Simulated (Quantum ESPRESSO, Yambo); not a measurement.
Related calculations, starting from BP (honeycomb monolayer).

The cell holds 2 atoms: 1 B and 1 P. Its edges and angles: a = 3.213 Å, b = 3.213 Å, c = 14.000 Å, α = 90.0°, β = 90.0°, γ = 120.0°. Vacuum lies along c.

```xyz
2
Lattice="3.2130 0.0000 0.0000 -1.6065 2.7825 0.0000 0.0000 0.0000 14.0000" Properties=species:S:1:pos:R:3
B     0.0000    1.8550    7.0000
P     1.6065    0.9275    7.0000
```

The structure was relaxed with PBE. The runs that relaxed it are not among those shown.

Binding of the lowest exciton below the direct gap on several meshes. Program: Yambo 5.3.0.

```tsv
run	100 / in-plane k points	binding (eV)
27×27×1	0.1372	0.496
21×21×1	0.2268	0.540
15×15×1	0.4444	0.642
12×12×1	0.6944	0.721
9×9×1	1.235	0.812
6×6×1	2.778	0.863
```

**Question.** Fit the values against 100 / in-plane k points by a straight line and predict the withheld run, 18×18×1 (100 / in-plane k points = 0.3086). How good is the prediction?

Least squares: the means are x = 0.9192 and y = 0.679 eV; Σ(x − x̄)(y − ȳ) = 0.6316 and Σ(x − x̄)² = 4.921, so the slope is 0.1283.

binding: 0.561 +0.1283 x eV, with an r.m.s. residual of 0.066 eV. It predicts 0.601 eV; the run gave 0.582 eV, a miss of −0.019 eV, 5 % of the range of the series. The miss is well under the scatter of the fit, which is partly luck.

With all rows in place the slope between neighbours lies between +0.03315 and +0.5109, so the series is no line and its intercept is not to be trusted; the two rows nearest to it give 0.427 eV.

Limits: not at the basis limit.

Wall times in the study that this comes from, which may hold more runs than are used here (PBE, BP, 2 atoms, cutoff 68 Ry):

| program | run | k-mesh | bands | empty bands | hardware | wall time |
| --- | --- | --- | --- | --- | --- | --- |
| Quantum ESPRESSO's pw.x | SCF | 12×12×1 | – | – | 8 MPI ranks of Arm Neoverse V1, shared host | 5.3 s |
| Quantum ESPRESSO's pw.x | states at fixed density | 9×9×1 | 18 | – | 8 MPI ranks of Arm Neoverse V1, shared host | 3.1 s |
| Quantum ESPRESSO's pw.x | states at fixed density | 12×12×1 | 18 | – | 8 MPI ranks of Arm Neoverse V1, shared host | 3.6 s |
| Quantum ESPRESSO's pw.x | states at fixed density | 15×15×1 | 18 | – | 8 MPI ranks of Arm Neoverse V1, shared host | 4.4 s |
| Quantum ESPRESSO's pw.x | states at fixed density | 18×18×1 | 18 | – | 8 MPI ranks of Arm Neoverse V1, shared host | 8.2 s |
| Quantum ESPRESSO's pw.x | states at fixed density | 21×21×1 | 18 | – | 8 MPI ranks of Arm Neoverse V1, shared host | 7.7 s |
| Quantum ESPRESSO's pw.x | states at fixed density | 27×27×1 | 18 | – | 8 MPI ranks of Arm Neoverse V1, shared host | 12 s |

Each time is that of one step. Some steps read the files of earlier runs, which need not all be listed here.

[Paths, hosts, dates, memory and timing lines, banners, echoed tables and standing remarks are left out of the program output.]

[Logs are printed without paths, hosts, clocks, repeated set-up lines and the standing remarks that a program may print on its own settings, such as how far it seeks lower states.]

[Runs of the session that timed out or met a known fault of the program may be left out.]

[Hosts, paths, dates, database ids (printed as entryN), source tags and the programs' standing remarks are cut or masked in the printed files.]

[This study's Quantum ESPRESSO runs used version 7.5.]
